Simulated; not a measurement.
# Lattice dynamics of HgH2 (model cell, started as rutile)

Aim: the vibrations of HgH2 (model cell, started as rutile), their spectra, and whether the structure is stable.

Main program and level: unnamed code; DFT PBE, scalar-relativistic, plane waves, PAW.

The structure was built from a prototype and need not be the compound's stable phase.

## 1. Starting point

The structure is tetragonal, space group P4_2/mnm (No. 136). Conventional cell: a = 5.639 Å, b = 5.639 Å, c = 3.637 Å, α = 90.00°, β = 90.00°, γ = 90.00°. Nearest to Hg lie 6 H at 2.39 to 2.43 Å. Nearest to H lie 3 Hg at 2.39 to 2.43 Å. Farther neighbours are not listed.

As a file:

```cif
data_structure
_symmetry_space_group_name_H-M 'P4_2/mnm'
_symmetry_Int_Tables_number 136
_cell_length_a 5.6386
_cell_length_b 5.6386
_cell_length_c 3.6369
_cell_angle_alpha 90.000
_cell_angle_beta 90.000
_cell_angle_gamma 90.000
_cell_volume 115.63
loop_
_atom_site_label
_atom_site_type_symbol
_atom_site_symmetry_multiplicity
_atom_site_Wyckoff_symbol
_atom_site_fract_x
_atom_site_fract_y
_atom_site_fract_z
_atom_site_occupancy
Hg1 Hg 2 a 0.00000 0.00000 0.00000 1
H1 H 4 f 0.30500 0.30500 0.00000 1
```

## 2. Rough relaxation

The start is far from rest, so a relaxation with loose tolerances brings it close first.

input.yaml reads:

```yaml
crystal:
  lattice:
    - [5.6386, 0.0, 0.0]
    - [0.0, 5.6386, 0.0]
    - [0.0, 0.0, 3.6369]
  atoms:
    - { symbol: Hg, position: [0.0, 0.0, 0.0] }
    - { symbol: Hg, position: [0.5, 0.5, 0.5] }
    - { symbol: H, position: [0.305, 0.305, 0.0] }
    - { symbol: H, position: [0.695, 0.695, 0.0] }
    - { symbol: H, position: [0.805, 0.195, 0.5] }
    - { symbol: H, position: [0.195, 0.805, 0.5] }
kpoints:
  mp_grid: { grid: [4, 4, 6] }
hamiltonian:
  xc: pbe
scf:
  occupations: { method: gaussian, width: 0.1 }
output:
  forces: true
  stress: true
  eigenvalues: true
relax:
  adjacent_minimum: "off"
  f_tol: 0.05
  max_steps: 80
  cell: { stress_tol: 0.5 }
```

The run is started by

```console
dft run input.yaml --threads 8 --pin off --max-ram 14336MiB --backend cpu --events-out ev --progress --plain --runs-dir out
```

Numbers of over 12 decimals in the logs are rounded to 6 here.

What it wrote:

```text
The last accepted step is kept in <dir> (removed where the run ends without a failure and the disk answers)
Engine: dft, aarch64-unknown-linux-gnu
Pseudopotentials: kind: paw
Pseudopotential: Hg, paw, valence charge 20, recommended cutoff 420 eV (normal), Hg.paw
Pseudopotential: H, paw, valence charge 1, recommended cutoff 420 eV (normal), H.paw
Functional definition: PBE
  parameter kappa = 0.804
[...]
cell:  # Å, volume = 109.9731 Å³
    - [5.312435, 0, 0.0]
    - [0, 5.312435, 0.0]
    - [0.0, 0.0, 3.896720]
  atoms:
    - { symbol: Hg, position: [-4.1020193569959654e-19, 8.332226818898028e-19, 0.0] }
    - { symbol: Hg, position: [0.500000, 0.500000, 0.500000] }
    - { symbol: H, position: [0.221085, 0.221085, 0.0] }
    - { symbol: H, position: [0.778915, 0.778915, 0.0] }
    - { symbol: H, position: [0.721085, 0.278915, 0.500000] }
    - { symbol: H, position: [0.278915, 0.721085, 0.500000] }
[key lines of the parts left out:]
SCF converged after 4 iterations
Free energy (F): -27688.637070 eV
Fermi energy:    4.011514 eV
P = ⅓ Tr σ = 0.2531 GPa (2.531 kbar)
```

Wall time 6.4 s (8 threads of Arm Neoverse V2, shared host); peak memory 0.48 GiB; 42 s of CPU time.

Relaxation path:

```tsv
step	energy less that of the first step (eV)	largest force component (eV/Å)	pressure (GPa)	volume (Å³)
1	0.0000	0.0355	-9.56	115.63
2	-0.8448	0.0234	-9.14	101.61
3	-1.5444	0.0266	-6.91	88.24
4	-1.9374	0.1697	-1.32	75.51
5	-2.2191	0.3674	6.29	67.66
6	-2.4328	0.2576	14.54	67.41
7	-3.0340	0.0162	5.11	78.61
8	-3.2004	0.4522	4.74	89.02
9	-3.2972	0.3966	-1.58	102.98
10	-3.3606	0.0268	0.25	109.97
11*	-3.3595	0.0268	0.25	109.97
```

Relaxation steps marked * repeat the geometry before them on a plane-wave basis chosen anew for their cell, so energy and pressure can jump there.

The run keeps the 16 symmetry operations that it works with, so distortions that break them were not tested.

```tsv
conventional cell, symmetrised	before	after	change
a (Å)	5.639	5.312	-5.8 %
b (Å)	5.639	5.312	-5.8 %
c (Å)	3.637	3.897	+7.1 %
volume (Å³/atom)	19.27	18.33	-4.9 %
```

The atoms that moved most (Å, as changes of fractional coordinates times the final cell):

```tsv
atom	dx	dy	dz	length
H5	-0.446	0.446	0.000	0.630
H3	-0.446	-0.446	0.000	0.630
H6	0.446	-0.446	0.000	0.630
H4	0.446	0.446	0.000	0.630
```

A gap read on the k-mesh alone can miss the band edges.

This step gave:

```
pressure           : 0.2531 GPa
gap on the k-mesh  : 2.857 eV
volume per atom    : 18.33 Å³
direct gap on mesh : 3.531 eV
```

In this step the volume went from 19.27 to 18.33 Å³/atom.

## 3. Bringing the structure to rest

The cell and atoms are relaxed, since residual forces and stress would shift the frequencies.

input.yaml reads:

```yaml
crystal:
  lattice:
    - [5.3124352146, 0.0, 0.0]
    - [0.0, 5.3124352146, 0.0]
    - [0.0, 0.0, 3.8967195458]
  atoms:
    - { symbol: Hg, position: [0.0, 0.0, 0.0] }
    - { symbol: Hg, position: [0.5, 0.5, 0.5] }
    - { symbol: H, position: [0.2210854776, 0.2210854776, 0.0] }
    - { symbol: H, position: [0.7789145224, 0.7789145224, 0.0] }
    - { symbol: H, position: [0.7210854776, 0.2789145224, 0.5] }
    - { symbol: H, position: [0.2789145224, 0.7210854776, 0.5] }
kpoints:
  mp_grid: { grid: [4, 4, 6] }
hamiltonian:
  xc: pbe
scf:
  occupations: { method: gaussian, width: 0.02 }
output:
  forces: true
  stress: true
  eigenvalues: true
relax:
  adjacent_minimum: "off"
  f_tol: 0.005
  max_steps: 80
  cell: { stress_tol: 0.05 }
```

What it wrote:

```text
[...]
Crystal: 6 atoms, lattice volume = 109.973 Å³
Basis set: ecut = 420 eV, 2125 PW (Γ), exchange–correlation on 72×72×54 points (8 copies of the dense FFT grid, shifted against one another)
Bands: 28, of which v1, the nominal top of the filled ones, is band 22 counted from 1 (21 counted from 0)
Symmetry: 16 space group operations
[...]
k-points: 24 of 96
[...]
cell:  # Å, volume = 113.3124 Å³
    - [5.379739, 0.0, 0.0]
    - [0, 5.379739, 0.0]
    - [0.0, 0.0, 3.915209]
  atoms:
    - { symbol: Hg, position: [-1.0884672194585504e-19, 0, 0.0] }
    - { symbol: Hg, position: [0.5, 0.5, 0.500000] }
    - { symbol: H, position: [0.218644, 0.218644, 0.0] }
    - { symbol: H, position: [0.781356, 0.781356, 0.0] }
    - { symbol: H, position: [0.718644, 0.281356, 0.500000] }
    - { symbol: H, position: [0.281356, 0.718644, 0.500000] }
[key lines of the parts left out:]
SCF converged after 6 iterations
Free energy (F): -27688.638737 eV
Fermi energy:    3.731784 eV
P = ⅓ Tr σ = -0.0035 GPa (-0.035 kbar)
```

Run time: 2.6 s. Hardware: 8 threads; peak memory 0.48 GiB; 17 s of CPU time.

Step by step:

```tsv
step	energy less that of the first step (eV)	largest force component (eV/Å)	pressure (GPa)	volume (Å³)
1	0.0000	0.0268	0.25	109.97
2	-0.0003	0.0078	0.04	111.25
3	0.0000	0.0090	-0.02	112.58
4	0.0003	0.0014	-0.01	113.31
5*	-0.0017	0.0015	0.00	113.31
```

Relaxation steps marked * repeat the geometry before them on a plane-wave basis chosen anew for their cell, so energy and pressure can jump there.

The run keeps the 16 symmetry operations that it works with, so distortions that break them were not tested.

```tsv
conventional cell, symmetrised	before	after	change
a (Å)	5.312	5.380	+1.3 %
b (Å)	5.312	5.380	+1.3 %
c (Å)	3.897	3.915	+0.5 %
volume (Å³/atom)	18.33	18.89	+3.0 %
```

The atoms that moved most (Å, as changes of fractional coordinates times the final cell):

```tsv
atom	dx	dy	dz	length
H4	0.013	0.013	0.000	0.019
H3	-0.013	-0.013	0.000	0.019
H6	0.013	-0.013	0.000	0.019
H5	-0.013	0.013	0.000	0.019
```

Final coordinates:

```xyz
6
Lattice="5.3797 0.0000 0.0000 0.0000 5.3797 0.0000 0.0000 0.0000 3.9152" Properties=species:S:1:pos:R:3 pbc="T T T"
Hg    0.0000    0.0000    0.0000
Hg    2.6899    2.6899    1.9576
H     1.1762    1.1762    0.0000
H     4.2035    4.2035    0.0000
H     3.8661    1.5136    1.9576
H     1.5136    3.8661    1.9576
```

Numbers from this step:

```
pressure           : -0.003464 GPa
gap on the k-mesh  : 2.981 eV
volume per atom    : 18.89 Å³
direct gap on mesh : 3.571 eV
```

In this step the volume went from 18.33 to 18.89 Å³/atom.

## 4. Tight relaxation

Phonons need a cell at rest on their own settings, so the relaxation is repeated with tight tolerances on forces and stress, using the mesh and the filling of the phonon run that follows.

input.yaml reads:

```yaml
crystal:
  lattice:
    - [5.3797393539, 0.0, 0.0]
    - [0.0, 5.3797393539, 0.0]
    - [0.0, 0.0, 3.915209465]
  atoms:
    - { symbol: Hg, position: [0.0, 0.0, 0.0] }
    - { symbol: Hg, position: [0.5, 0.5, 0.5] }
    - { symbol: H, position: [0.2186441344, 0.2186441344, 0.0] }
    - { symbol: H, position: [0.7813558656, 0.7813558656, 0.0] }
    - { symbol: H, position: [0.7186441344, 0.2813558656, 0.5] }
    - { symbol: H, position: [0.2813558656, 0.7186441344, 0.5] }
kpoints:
  mp_grid: { grid: [4, 4, 6] }
hamiltonian:
  xc: pbe
scf:
  occupations: { method: fixed }
output:
  forces: true
  stress: true
  eigenvalues: true
  write_density: true
  write_potential: true
  elf: true
  volumetric_format: npy
relax:
  adjacent_minimum: "off"
  f_tol: 0.001
  max_steps: 60
  cell: { stress_tol: 0.01 }
```

What it wrote:

```text
[...]
Crystal: 6 atoms, lattice volume = 113.312 Å³
Basis set: ecut = 420 eV, 2181 PW (Γ), exchange–correlation on 72×72×54 points (8 copies of the dense FFT grid, shifted against one another)
Bands: 28, of which v1, the nominal top of the filled ones, is band 22 counted from 1 (21 counted from 0)
Symmetry: 16 space group operations
[...]
k-points: 24 of 96
[...]
cell:  # Å, volume = 113.2343 Å³
    - [5.404681, 0, 0]
    - [0, 5.404681, 0]
    - [0, 0, 3.876484]
  atoms:
    - { symbol: Hg, position: [0, 0, 0] }
    - { symbol: Hg, position: [0.5, 0.5, 0.5] }
    - { symbol: H, position: [0.217628, 0.217628, 0] }
    - { symbol: H, position: [0.782372, 0.782372, 0] }
    - { symbol: H, position: [0.717628, 0.282372, 0.5] }
    - { symbol: H, position: [0.282372, 0.717628, 0.5] }
[key lines of the parts left out:]
SCF converged after 6 iterations
Free energy (F): -27688.638805 eV
Fermi energy:    2.224803 eV
P = ⅓ Tr σ = -0.0048 GPa (-0.048 kbar)
```

Run time: 3.8 s. Hardware: 8 threads; peak memory 0.48 GiB; 25 s of CPU time.

The steps of the relaxation:

```tsv
step	energy less that of the first step (eV)	largest force component (eV/Å)	pressure (GPa)	volume (Å³)
1	0.0000	0.0014	0.00	113.31
2	0.0000	0.0002	0.00	113.34
3	0.0000	0.0046	0.01	113.52
4	0.0000	0.0023	0.00	113.48
5	-0.0001	0.0006	-0.01	113.33
6	-0.0002	0.0007	-0.01	113.23
7*	-0.0001	0.0007	0.00	113.23
```

Relaxation steps marked * repeat the geometry before them on a plane-wave basis chosen anew for their cell, so energy and pressure can jump there.

Forces are held to the 16 operations that the run works with; a distortion that breaks them can't arise in this run.

```tsv
conventional cell, symmetrised	before	after	change
a (Å)	5.380	5.405	+0.5 %
b (Å)	5.380	5.405	+0.5 %
c (Å)	3.915	3.876	-1.0 %
volume (Å³/atom)	18.89	18.87	-0.1 %
```

The relaxed structure:

```xyz
6
Lattice="5.4047 0.0000 0.0000 0.0000 5.4047 0.0000 0.0000 0.0000 3.8765" Properties=species:S:1:pos:R:3 pbc="T T T"
Hg    0.0000    0.0000    0.0000
Hg    2.7023    2.7023    1.9382
H     1.1762    1.1762    0.0000
H     4.2285    4.2285    0.0000
H     3.8786    1.5261    1.9382
H     1.5261    3.8786    1.9382
```

This step gave:

```yaml
pressure: -0.004757 GPa
gap_on_the_k_mesh: 2.991 eV
volume_per_atom: 18.87 Å³
direct_gap_on_mesh: 3.556 eV
```

Valence density in the ab plane at fractional z = 0.000, with atoms of Hg and H within 0.2 Å of it. It is the smooth field of the valence electrons, not physical close to the nuclei.

Ten steps, logarithmic in the rise over the least value, from '0' (0 e/Å³) to '9' (16 e/Å³), each cell a mean:
```
985200000012479
763100000012357
432000000024434
110000000024422
000000000012211
000000000000000
000000000000000
000000000000000
000000000000000
001110000000000
112321000000000
234431000000012
654421000000235
875310000001368
986210000001479
```
Columns run along a (5.4 Å), rows up along b (5.4 Å). Atoms in or near the plane, at fractional coordinates: Hg at (0.00, 0.00), H at (0.22, 0.22), H at (0.78, 0.78).

Electrostatic potential energy in the ab plane at fractional z = 0.000, with atoms of Hg and H within 0.2 Å of it. With pseudopotentials it is smooth inside the atoms' cores, unlike the true potential.

Values in eV, 15 rows by 15 columns, each cell a mean:
```
-41 -40 -21   0   6   8   9   9   9   9   8   4  -8 -34 -41
-37 -27  -7   4   7   8   9   9   9   8   6   1  -4 -18 -34
-10  -4   3   6   8   8   8   9   8   8   2 -24 -26  -4  -8
  4   5   6   7   8   8   8   8   8   7   2 -24 -24   1   4
  8   8   8   8   8   8   8   8   8   7   6   2   2   6   8
  8   8   8   8   8   8   8   7   7   8   7   7   8   8   9
  9   9   9   8   8   8   7   7   7   7   8   8   8   9   9
  9   9   9   8   8   8   7   7   7   7   8   8   9   9   9
  9   9   8   8   8   8   7   7   7   8   8   8   8   9   9
  8   8   7   6   6   7   8   8   8   8   8   8   8   8   8
  6   6  -1 -15  -3   6   8   8   8   8   8   8   8   7   6
 -1   1 -14 -38 -15   6   8   8   8   8   8   7   6   4   0
-25 -17  -9 -14  -1   7   8   9   9   8   8   6   3  -7 -21
-42 -38 -17   1   6   8   9   9   9   8   8   5  -4 -27 -40
-39 -42 -25  -1   6   8   9   9   9   8   8   4 -10 -37 -41
```
Columns run along a (5.4 Å; values clipped at the 3rd and 97th percentile), rows up along b (5.4 Å). Atoms in or near the plane, at fractional coordinates: Hg at (0.00, 0.00), H at (0.22, 0.22), H at (0.78, 0.78).

ELF in the ab plane at fractional z = 0.000, with atoms of Hg and H within 0.2 Å of it. It is the smooth field of the valence electrons, not physical close to the nuclei.

Ten even steps from '_' (0.05 × 1e-1) to '@' (9.98 × 1e-1), each cell a mean:
```
**++==--::..______--++==--==++
====--::..______..##@@%%**--==
------..________..##@@@@@@**--
::::..____________++@@@@@@%%==
::..______________::##@@@@@@++
..__________________::++####--
________________________....__
______________________________
..--++==..____________________
--##@@@@##::________________..
--##@@@@@@##..____________..::
--++@@@@@@@@==__________..::--
==--**@@@@@@++________..----==
++==--++####--______..::--==++
##++==------..____..::::--==**
```
Columns run along a (5.4 Å), rows up along b (5.4 Å). Atoms in or near the plane, at fractional coordinates: Hg at (0.00, 0.00), H at (0.22, 0.22), H at (0.78, 0.78).

The largest force component left is 0.70 meV/Å and the pressure is -0.005 GPa, within the tolerances set. The cell now holds 18.87 Å³/atom.

(Continued in part 2 of 2.)

[Logs are printed without paths, hosts, clocks, repeated set-up lines and the standing remarks that a program may print on its own settings, such as how far it seeks lower states.]

[Hosts, paths, dates, database ids (printed as entryN), source tags and the programs' standing remarks are cut or masked in the printed files.]
